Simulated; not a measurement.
# Metal on semiconductor: SiC/WS2/ZrN, part 4 of 5

Is SiC/WS2/ZrN a contact for electrons or for holes? The semiconductor is SiC zinc blende(111), undoped, with its far face capped by hydrogen, and the metal is ZrN rock salt(111), with WS2 3R layers between them (two layers in the relaxed core). After relaxation the nearest pair at the metal is Zr–S at 2.80 Å, at a slant. The common net has a side of 3.097 Å, which strains the semiconductor by +0.0 %, the layer between by -2.3 % and the metal by -4.8 %, against typed lattice constants near PBE's. The first steps treat the bulk crystals alone.

PBE+D3(BJ) DFT, plane waves, PAW files (the session's first sound run).

So far. Step 4 (Relaxing the interfaces): The largest force component on a free atom ends at 0.030 eV/Å. At one or more of this run's solves the program warned of density in the dipole ramp over its bound, where dipole, forces and levels can be off. Step 5 (The contact's transmission, atomic planes in the …): The semiconductor's channels close between -1.20 and +0.15 eV.

### Step 6. The contact's transmission, atomic planes in the barrier 6, gap between the electrodes 14.01 Å

Level of this step: PBE DFT, plane waves, PAW files; ballistic transmission by layer matching between semi-infinite leads.

System of this step: SiC/WS2/ZrN. The cell holds 34 atoms: 7 C, 7 Si, 4 S, 2 W, 7 Zr, 6 N and 1 H. Its edges and angles: a = 3.097 Å, b = 3.097 Å, c = 61.062 Å, α = 90.0°, β = 90.0°, γ = 120.0°. Regions: left electrode, 14 atoms (7 C and 7 Si); barrier, 6 atoms (4 S and 2 W); right electrode, 13 atoms (7 Zr and 6 N). Vacuum lies along c.

A thicker layer between them.

input.yaml reads:

```yaml
crystal:
  lattice:
    - [3.097, 0.0, 0.0]
    - [-1.5485, 2.6820806755, 0.0]
    - [0.0, 0.0, 61.0615729026]
  atoms:
    - { symbol: C, position: [0.66666667, 0.33333333, 0.1326529864] }
    - { symbol: Si, position: [0.0, 0.0, 0.1428497174] }
    - { symbol: C, position: [0.0, 0.0, 0.1737157392] }
    - { symbol: Si, position: [0.33333333, 0.66666667, 0.1839124702] }
    - { symbol: C, position: [0.33333333, 0.66666667, 0.214778492] }
    - { symbol: Si, position: [0.66666667, 0.33333333, 0.2249752231] }
    - { symbol: C, position: [0.66666667, 0.33333333, 0.2558412449] }
    - { symbol: Si, position: [0.0, 0.0, 0.2660379759] }
    - { symbol: C, position: [0.0, 0.0, 0.2969039977] }
    - { symbol: Si, position: [0.33333333, 0.66666667, 0.3071007287] }
    - { symbol: C, position: [0.33333333, 0.66666667, 0.3379667505] }
    - { symbol: Si, position: [0.66666667, 0.33333333, 0.3481634815] }
    - { symbol: C, position: [0.66666667, 0.33333333, 0.3792247722] }
    - { symbol: Si, position: [0.0, 0.0, 0.3887423193] }
    - { symbol: S, position: [0.33333333, 0.66666667, 0.4279995956] }
    - { symbol: W, position: [0.0, 0.0, 0.4548032552] }
    - { symbol: S, position: [0.33333333, 0.66666667, 0.4808381763] }
    - { symbol: S, position: [0.0, 0.0, 0.5286290486] }
    - { symbol: W, position: [0.66666667, 0.33333333, 0.554587655] }
    - { symbol: S, position: [0.0, 0.0, 0.5829262872] }
    - { symbol: Zr, position: [0.33333333, 0.66666667, 0.6182486019] }
    - { symbol: "N", position: [0.66666667, 0.33333333, 0.6406830523] }
    - { symbol: Zr, position: [0.0, 0.0, 0.6624918126] }
    - { symbol: "N", position: [0.33333333, 0.66666667, 0.684778793] }
    - { symbol: Zr, position: [0.66666667, 0.33333333, 0.7070657734] }
    - { symbol: "N", position: [0.0, 0.0, 0.7293527538] }
    - { symbol: Zr, position: [0.33333333, 0.66666667, 0.7516397342] }
    - { symbol: "N", position: [0.66666667, 0.33333333, 0.7739267146] }
    - { symbol: Zr, position: [0.0, 0.0, 0.7962136951] }
    - { symbol: "N", position: [0.33333333, 0.66666667, 0.8185006755] }
    - { symbol: Zr, position: [0.66666667, 0.33333333, 0.8407876559] }
    - { symbol: "N", position: [0.0, 0.0, 0.8630746363] }
    - { symbol: Zr, position: [0.33333333, 0.66666667, 0.8853616167] }
    - { symbol: H, position: [0.66666667, 0.33333333, 0.1146383833] }
kpoints:
  mp_grid: { grid: [12, 12, 1] }
scf:
  occupations: { method: fermi_dirac, width: 0.1 }
  max_iter: 150
hamiltonian:
  xc: pbe
efield:
  axis: 3
  dipole_correction: true
output:
  transmission:
    kmesh: [18, 18]
    e_range: [-2.5, 2.5]
    de: 0.05
    leads: [[5, 7], [26, 28]]
  dos: { projected: true, e_range: [-6, 5], de: 0.05 }
  write_potential: true
  write_density: true
  volumetric_format: npy
```

On the command line:

```sh
dft run input.yaml --threads 4 --pin off --max-ram 16384MiB --backend cpu --events-out ev --progress --plain --runs-dir out
```

Numbers of over 12 decimals in the logs are rounded to 6 here.

What it wrote:

```text
[...]
Crystal: 34 atoms, lattice volume = 507.202 Å³
Basis set: ecut = 420 eV, 9865 PW (Γ)
Bands: 146, of which v1, the nominal top of the filled ones, is band 112 counted from 1 (111 counted from 0)
Symmetry: 6 space group operations
[...]
k-points: 19 of 144 (time reversal used)
[...]
SCF iter   1: F=—  HF=-62217.236087 eV  |F-HF|=—  |Δ(HF+E_count)|=         —  Δρ=1.07e-2  dr2=9.61e1  ethr=1.77e-3  p=-0.123 e·Å  D=-4.40e-2 V/Å  ΔV_dip=2.69 eV  dr2_dipole=3.15e1  V_vac-E_F(+/−)=5.05/2.49 eV  ⟨swp⟩=7.6  Hψ=13910  notcnv=0  defer=32
[...]
SCF iter  22: F=-62216.600300 eV  HF=-62216.600300 eV  |F-HF|=7.06e-8  |Δ(HF+E_count)|=   3.43e-8  Δρ=1.55e-6  dr2=7.99e-8  ethr=4.48e-11  p=-0.067 e·Å  D=-2.38e-2 V/Å  ΔV_dip=1.45 eV  dr2_dipole=1.16e-9  V_vac-E_F(+/−)=4.41/3.03 eV  ⟨swp⟩=16.1  Hψ=11220  notcnv=0
[...]
SCF 1 converged in 22 iterations: F = -62216.600300 eV  dr2 = 7.99e-8
[...]
transmission: 215 of 2146 steps passed
transmission: 431 of 2146 steps passed
[...]
transmission: 2146 of 2146 steps passed
[...]
SCF converged after 22 iterations
Free energy (F): -62216.600300 eV
[...]
Internal energy: -62216.270818 eV  (E = F + TS)
E sigma→0 (E₀):  -62216.435559 eV
Entropy (-TS):   -0.329481 eV (-9.691 meV/atom)
Fermi energy:    10.715859 eV
Dipole field:    D = -0.023780 V/Å  (p = -0.066656 e·Å, saw-weighted, corrected)
Work function:   Φ+ = 4.4163 eV (in doubt: plateau slope 4.0e-1 eV/Å)   Φ− = 3.0255 eV
[...]
--- Band table (eV; the first three rows and the last of 19) ---
  k-point 0: bands = [... 108 lower, 10.1464, 10.5537, 10.6873, 10.6873, 11.0021, 11.0021, 11.1711, 11.3500, ... 30 higher]
  k-point 1: bands = [... 108 lower, 10.0829, 10.3439, 10.6286, 10.8687, 10.9148, 11.0370, 11.0997, 11.3718, ... 30 higher]
  k-point 2: bands = [... 108 lower, 9.7840, 10.1373, 10.3776, 10.7278, 10.9996, 11.1878, 11.2621, 11.3099, ... 30 higher]
  k-point 18: bands = [... 108 lower, 10.5938, 10.6801, 10.9314, 11.6087, 11.7165, 11.7524, 11.7591, 11.8546, ... 30 higher]
--- Transmission ---
  basis      : 73 plane waves across, 58 finite elements along
  points     : 37, standing for a mesh of 18 x 18
[...]
channels       : 0.000000e0 a spin
[...]
slowest decay  : 0.1066 /Å at (0.5000, 0.0000)
[...]
channels       : 1.240741e0 a spin
[...]
slowest decay  : 0.4374 /Å at (0.3333, 0.3333)
  junction   : crystal 0 to crystal 1, 16.88 to 45.73 Å
    transmission   : 0.000000e0 a spin
[...]
```

Run time: 3.4 min. Hardware: 4 threads of Arm Neoverse V2, shared host; peak memory 2.8 GiB.

This step gave:

- free energy: -62216.6003 eV
- Fermi energy: 10.72 eV
- potential step in the lower lead: 33.8 meV
- potential step in the upper lead: 42 meV

One spin. Table of transmission, zone mean by energy, zero at the Fermi level:

| energy (eV) | transmission, zone mean |
| --- | --- |
| -2.50 | 0.0149 |
| -2.35 | 0.00658 |
| -2.15 | 0.00430 |
| -2.00 | 4.4e-4 |
| -1.80 | 3.0e-5 |
| -1.65 | 3.1e-5 |
| -1.45 | 1.4e-4 |
| -1.30 | 0 |
| -1.10 | 0 |
| -0.95 | 0 |
| -0.80 | 0 |
| -0.60 | 0 |
| -0.45 | 0 |
| -0.25 | 0 |
| -0.10 | 0 |
| 0.00 | 0 |
| 0.10 | 0 |
| 0.25 | 3.5e-7 |
| 0.45 | 4.5e-5 |
| 0.60 | 1.5e-5 |
| 0.80 | 1.6e-5 |
| 0.95 | 2.3e-5 |
| 1.10 | 1.4e-4 |
| 1.30 | 0.00218 |
| 1.45 | 0.0325 |
| 1.55 | 0.0469 |
| 1.65 | 0.0332 |
| 1.80 | 0.102 |
| 1.90 | 0.126 |
| 2.00 | 0.166 |
| 2.15 | 0.0807 |
| 2.25 | 0.0949 |
| 2.35 | 0.0514 |
| 2.40 | 0.123 |
| 2.50 | 0.127 |

One spin. Table of open channels, zone mean by energy, zero at the Fermi level:

| energy (eV) | lower lead | upper lead |
| --- | --- | --- |
| -2.50 | 1.37 | 0.231 |
| -2.35 | 1.24 | 0.231 |
| -2.25 | 1.13 | 0.287 |
| -2.10 | 0.898 | 0.380 |
| -1.95 | 0.657 | 0.417 |
| -1.80 | 0.565 | 0.454 |
| -1.70 | 0.472 | 0.491 |
| -1.55 | 0.306 | 0.583 |
| -1.40 | 0.194 | 0.657 |
| -1.30 | 0.139 | 0.694 |
| -1.15 | 0 | 0.731 |
| -1.00 | 0 | 0.809 |
| -0.90 | 0 | 0.901 |
| -0.75 | 0 | 0.957 |
| -0.60 | 0 | 1.03 |
| -0.45 | 0 | 1.03 |
| -0.35 | 0 | 1.05 |
| -0.20 | 0 | 1.09 |
| -0.05 | 0 | 1.17 |
| 0.00 | 0 | 1.24 |
| 0.05 | 0 | 1.24 |
| 0.20 | 0.00926 | 1.35 |
| 0.35 | 0.0278 | 1.5 |
| 0.45 | 0.0648 | 1.48 |
| 0.60 | 0.0648 | 1.52 |
| 0.75 | 0.120 | 1.61 |
| 0.90 | 0.139 | 1.61 |
| 1.00 | 0.176 | 1.63 |
| 1.15 | 0.213 | 1.56 |
| 1.30 | 0.306 | 1.72 |
| 1.40 | 0.306 | 1.65 |
| 1.55 | 0.343 | 1.78 |
| 1.70 | 0.343 | 1.69 |
| 1.80 | 0.398 | 1.69 |
| 1.95 | 0.491 | 1.77 |
| 2.10 | 0.528 | 1.86 |
| 2.25 | 0.602 | 2.01 |
| 2.35 | 0.602 | 2.03 |
| 2.50 | 0.639 | 2.00 |

Projected DOS an atom over height of the atomic layer and energy from the Fermi level. Layers: H C Si C Si C Si C Si C Si C Si C Si S W S S W S Zr N Zr N Zr N Zr N Zr N Zr N Zr; projections on atoms miss part of the total, and the computed bands can run out at the top of the range; a column is the mean of 3 neighbouring layers, the last of those left over.

Values in states/eV, 22 rows by 12 columns, each cell a mean:
```
0.04 0.05 0.06 0.05 0.06 0.05 0.12 0.37 0.26 0.42 0.18 0.16
0.21 0.20 0.23 0.19 0.26 0.19 0.23 0.95 0.57 0.93 0.59 0.58
0.25 0.30 0.36 0.25 0.30 0.48 0.32 1.05 0.64 1.10 0.65 1.73
0.19 0.19 0.25 0.22 0.32 0.56 0.34 0.82 0.49 0.82 0.55 1.36
0.14 0.15 0.15 0.13 0.26 0.76 0.49 0.76 0.58 0.94 0.55 1.50
0.06 0.10 0.13 0.10 0.15 0.96 0.97 0.71 0.39 0.61 0.46 1.29
0.03 0.09 0.08 0.08 0.12 0.98 0.96 0.62 0.38 0.56 0.41 1.02
0.02 0.06 0.08 0.08 0.13 0.64 0.40 0.59 0.33 0.49 0.41 0.80
0.00 0.02 0.04 0.03 0.04 0.09 0.45 0.45 0.25 0.41 0.27 0.65
0.00 0.00 0.01 0.02 0.19 0.21 0.56 0.63 0.25 0.42 0.26 1.82
0.00 0.00 0.00 0.05 0.46 0.16 0.30 0.42 0.22 0.32 0.16 1.49
0.00 0.00 0.00 0.00 0.02 0.02 0.09 0.44 0.21 0.29 0.18 1.29
0.07 0.06 0.03 0.03 0.01 0.19 0.08 0.35 0.14 0.18 0.18 0.83
0.19 0.30 0.21 0.28 0.06 0.59 0.35 0.22 0.11 0.16 0.16 0.50
0.25 0.48 0.33 0.43 0.16 0.66 0.75 0.14 0.08 0.10 0.09 0.16
0.35 0.66 0.44 0.64 0.31 0.65 0.39 0.07 0.08 0.07 0.06 0.07
0.31 0.60 0.41 0.64 0.39 0.91 0.76 0.10 0.18 0.14 0.12 0.05
0.36 0.65 0.51 0.63 0.47 0.87 0.78 0.28 0.44 0.31 0.38 0.17
0.31 0.61 0.49 0.58 0.51 0.65 0.77 0.60 0.77 0.63 0.76 0.37
0.33 0.49 0.38 0.47 0.42 0.78 0.88 1.12 1.60 1.32 1.54 0.59
0.30 0.38 0.32 0.41 0.38 0.61 0.68 1.11 1.26 1.02 1.46 0.51
0.41 0.30 0.32 0.37 0.31 0.79 0.52 0.66 0.79 0.67 0.88 0.33
```
Columns: height of the atomic layer (Å) from 7.94 to 54.1 (not evenly spaced); rows upwards: energy from the Fermi level (eV) from -6 to 5.

The semiconductor's channels close between -1.20 and +0.20 eV. In the worse lead the potential repeats within 42 meV, which the program flags as too much for a lead, so the metal lead, which has this step, is on the short side. At one or more of this run's solves the program warned of density in the dipole ramp over its bound, where dipole, forces and levels can be off.

### Step 7. The contact's transmission, atomic planes in the barrier 9, gap between the electrodes 20.11 Å

System of this step: SiC/WS2/ZrN. The cell holds 37 atoms: 7 C, 7 Si, 6 S, 3 W, 7 Zr, 6 N and 1 H. Its edges and angles: a = 3.097 Å, b = 3.097 Å, c = 67.155 Å, α = 90.0°, β = 90.0°, γ = 120.0°. Regions: left electrode, 14 atoms (7 C and 7 Si); barrier, 9 atoms (6 S and 3 W); right electrode, 13 atoms (7 Zr and 6 N). Vacuum lies along c.

A thicker layer between them.

input.yaml reads:

```yaml
crystal:
  lattice:
    - [3.097, 0.0, 0.0]
    - [-1.5485, 2.6820806755, 0.0]
    - [0.0, 0.0, 67.1545653072]
  atoms:
    - { symbol: C, position: [0.66666667, 0.33333333, 0.120617265] }
    - { symbol: Si, position: [0.0, 0.0, 0.1298888377] }
    - { symbol: C, position: [0.0, 0.0, 0.1579543584] }
    - { symbol: Si, position: [0.33333333, 0.66666667, 0.1672259311] }
    - { symbol: C, position: [0.33333333, 0.66666667, 0.1952914517] }
    - { symbol: Si, position: [0.66666667, 0.33333333, 0.2045630244] }
    - { symbol: C, position: [0.66666667, 0.33333333, 0.2326285451] }
    - { symbol: Si, position: [0.0, 0.0, 0.2419001178] }
    - { symbol: C, position: [0.0, 0.0, 0.2699656385] }
    - { symbol: Si, position: [0.33333333, 0.66666667, 0.2792372112] }
    - { symbol: C, position: [0.33333333, 0.66666667, 0.3073027318] }
    - { symbol: Si, position: [0.66666667, 0.33333333, 0.3165743046] }
    - { symbol: C, position: [0.66666667, 0.33333333, 0.3448173771] }
    - { symbol: Si, position: [0.0, 0.0, 0.3534713889] }
    - { symbol: S, position: [0.33333333, 0.66666667, 0.3891668182] }
    - { symbol: W, position: [0.0, 0.0, 0.4135385584] }
    - { symbol: S, position: [0.33333333, 0.66666667, 0.4372113083] }
    - { symbol: S, position: [0.0, 0.0, 0.480666073] }
    - { symbol: W, position: [0.66666667, 0.33333333, 0.5042694324] }
    - { symbol: S, position: [0.0, 0.0, 0.5279421823] }
    - { symbol: S, position: [0.66666667, 0.33333333, 0.571396947] }
    - { symbol: W, position: [0.33333333, 0.66666667, 0.5950003064] }
    - { symbol: S, position: [0.66666667, 0.33333333, 0.6207677496] }
    - { symbol: Zr, position: [0.0, 0.0, 0.6528852399] }
    - { symbol: "N", position: [0.33333333, 0.66666667, 0.673284193] }
    - { symbol: Zr, position: [0.66666667, 0.33333333, 0.6931142254] }
    - { symbol: "N", position: [0.0, 0.0, 0.7133790886] }
    - { symbol: Zr, position: [0.33333333, 0.66666667, 0.7336439518] }
    - { symbol: "N", position: [0.66666667, 0.33333333, 0.753908815] }
    - { symbol: Zr, position: [0.0, 0.0, 0.7741736782] }
    - { symbol: "N", position: [0.33333333, 0.66666667, 0.7944385414] }
    - { symbol: Zr, position: [0.66666667, 0.33333333, 0.8147034046] }
    - { symbol: "N", position: [0.0, 0.0, 0.8349682678] }
    - { symbol: Zr, position: [0.33333333, 0.66666667, 0.855233131] }
    - { symbol: "N", position: [0.66666667, 0.33333333, 0.8754979942] }
    - { symbol: Zr, position: [0.0, 0.0, 0.8957628574] }
    - { symbol: H, position: [0.66666667, 0.33333333, 0.1042371426] }
kpoints:
  mp_grid: { grid: [12, 12, 1] }
scf:
  occupations: { method: fermi_dirac, width: 0.1 }
  max_iter: 150
hamiltonian:
  xc: pbe
efield:
  axis: 3
  dipole_correction: true
output:
  transmission:
    kmesh: [18, 18]
    e_range: [-2.5, 2.5]
    de: 0.05
    leads: [[5, 7], [29, 31]]
  dos: { projected: true, e_range: [-6, 5], de: 0.05 }
  write_potential: true
  write_density: true
  volumetric_format: npy
```

What it wrote:

```text
[...]
Crystal: 37 atoms, lattice volume = 557.813 Å³
Basis set: ecut = 420 eV, 10857 PW (Γ)
Bands: 162, of which v1, the nominal top of the filled ones, is band 125 counted from 1 (124 counted from 0)
Symmetry: 6 space group operations
[...]
k-points: 19 of 144 (time reversal used)
[...]
points     : 37, standing for a mesh of 18 x 18
[...]
channels       : 0.000000e0 a spin
[...]
slowest decay  : 0.1071 /Å at (0.5000, 0.0000)
[...]
channels       : 1.240741e0 a spin
[...]
slowest decay  : 0.4374 /Å at (0.3333, 0.3333)
  junction   : crystal 0 to crystal 1, 16.88 to 51.82 Å
    transmission   : 0.000000e0 a spin
[...]
[key lines of the parts left out:]
SCF converged after 27 iterations
Free energy (F): -74407.864666 eV
Fermi energy:    10.917993 eV
Dipole field:    D = -0.021249 V/Å  (p = -0.065504 e·Å, saw-weighted, corrected)
Work function:   Φ+ = 4.3538 eV (in doubt: plateau slope 6.7e-1 eV/Å)   Φ− = 3.0360 eV
```

Run time: 4.2 min. Hardware: 4 threads; peak memory 3.3 GiB.

One spin. Transmission, zone mean against energy, zero at the Fermi level:

```
energy (eV)  transmission, zone mean
      -2.50                  0.00848
      -2.45                   0.0212
      -2.35                  0.00409
      -2.15                  0.00899
      -2.00                   5.0e-4
      -1.80                   4.3e-5
      -1.65                   1.2e-5
      -1.45                   1.1e-5
      -1.30                        0
      -1.10                        0
      -0.95                        0
      -0.80                        0
      -0.60                        0
      -0.45                        0
      -0.25                        0
      -0.10                        0
       0.00                        0
       0.10                        0
       0.25                  1.1e-11
       0.45                   7.2e-8
       0.60                   4.1e-8
       0.80                   9.4e-8
       0.95                   2.1e-7
       1.10                   2.2e-5
       1.30                  0.00497
       1.35                   0.0235
       1.45                   0.0102
       1.65                   0.0587
       1.75                   0.0846
       1.80                   0.0685
       2.00                    0.153
       2.15                   0.0837
       2.35                   0.0552
       2.45                   0.0735
       2.50                   0.0657
```

The semiconductor's channels close between -1.20 and +0.20 eV. In the worse lead the potential repeats within 42 meV, which the program flags as too much for a lead, so the metal lead, which has this step, is on the short side. At one or more of this run's solves the program warned of density in the dipole ramp over its bound, where dipole, forces and levels can be off.

### Step 8. Side by side

Times are for 4 threads of Arm Neoverse V2, shared host. Results by setting:

| no. | gap between the electrodes (Å) | potential step in the lower lead (meV) | time | memory (GiB) |
| --- | --- | --- | --- | --- |
| 1 | 7.92 | 33.1 | 2.9 min | 2.4 |
| 2 | 14.01 | 33.8 | 3.4 min | 2.8 |
| 3 | 20.11 | 34.4 | 4.2 min | 3.3 |

The runs together. Transmission, zone mean against energy, zero at the Fermi level:

```csv
energy (eV),7.92,14.01,20.11
-2.400,0.0268,0.0244,0.0118
-2.200,0.00500,0.00187,2.1e-4
-2.000,5.2e-4,4.4e-4,5.0e-4
-1.800,4.9e-4,3.0e-5,4.3e-5
-1.600,4.0e-4,6.0e-6,4.9e-5
-1.400,0,1.2e-6,7.3e-9
-1.200,0,0,0
-1.000,0,0,0
-0.800,0,0,0
-0.600,0,0,0
-0.400,0,0,0
-0.200,0,0,0
0.000,0,0,0
0.200,1.4e-5,1.3e-7,7.2e-12
0.400,0.0117,3.3e-5,5.9e-8
0.600,0.00510,1.5e-5,4.1e-8
0.800,0.00344,1.6e-5,9.4e-8
1.000,0.00278,2.7e-5,2.9e-7
1.200,0.00620,5.2e-4,1.6e-4
1.400,0.0156,0.0136,0.0172
1.600,0.0768,0.0328,0.0400
1.750,0.123,0.0724,0.0846
1.800,0.178,0.102,0.0685
2.000,0.220,0.166,0.153
2.150,0.244,0.0807,0.0837
2.200,0.217,0.0887,0.0856
2.400,0.210,0.123,0.0496
```

(Part 4 of 5 ends here.)

[Logs are printed without paths, hosts, clocks, repeated set-up lines and the standing remarks that a program may print on its own settings, such as how far it seeks lower states.]

[Hosts, paths, dates, database ids (printed as entryN), source tags and the programs' standing remarks are cut or masked in the printed files.]
